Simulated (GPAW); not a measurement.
Planning a run of GPAW 26.7.0 on BiB3As2 (ordered alloy, started on the zincblende lattice) (P3m1). The input:

The structure was built from a prototype and need not be the compound's stable phase.

```python
import json
import numpy as np
from gpaw.mpi import world
from gpaw.response.g0w0 import G0W0

gw = G0W0('full.gpw',
    filename='gw',
    kpts=[0, 3],
    bands=(15, 19),
    ecut=52,
    nbands=82,
    integrate_gamma='WS',
    ppa=True,
    E0=50.0)
gw.calculate()
res = {mode: {k: v for k, v in r.items() if k != 'sigma_eskwn'}
       for mode, r in gw.all_results.items()}

if world.rank == 0:
    with open('result.json', 'w') as f:
        json.dump(res, f, default=lambda x: x.tolist())
```

```sh
mpirun -n 4 gpaw python run.py
```

The stored states that it reads are on a 3×3×2 mesh. Symmetry: P3m1, No. 156, trigonal system. The conventional cell has a = 3.571 Å, b = 3.571 Å, c = 8.771 Å, α = 90.00°, β = 90.00°, γ = 120.00°. Nearest to As lie 4 B at 2.05 to 2.17 Å. Nearest to B lie 4 As at 2.09 to 2.17 Å. As has 4 B at 2.09 to 2.16 Å nearest. B has 3 As at 2.16 Å and 1 Bi at 2.39 Å nearest. Bi has 4 B at 2.26 to 2.39 Å nearest. Nearest to B lie 1 As at 2.05 Å and 3 Bi at 2.26 Å. Farther neighbours are not listed.

How long will it take on 4 MPI ranks of Arm Neoverse V1, shared host, and how much memory?

It took 17 s; on shared hardware allow 8.6 s to 34 s. Peak host memory was 1.5 GiB.

The screening grows as filled bands × empty bands × pairs of k points, times the square of the screening basis for the matrix.

[Paths, hosts, dates, memory and timing lines, banners, echoed tables and standing remarks are left out of the program output.]

[Logs are printed without paths, hosts, clocks, repeated set-up lines and the standing remarks that a program may print on its own settings, such as how far it seeks lower states.]

[Runs of the session that timed out or met a known fault of the program may be left out.]

[Hosts, paths, dates, database ids (printed as entryN), source tags and the programs' standing remarks are cut or masked in the printed files.]
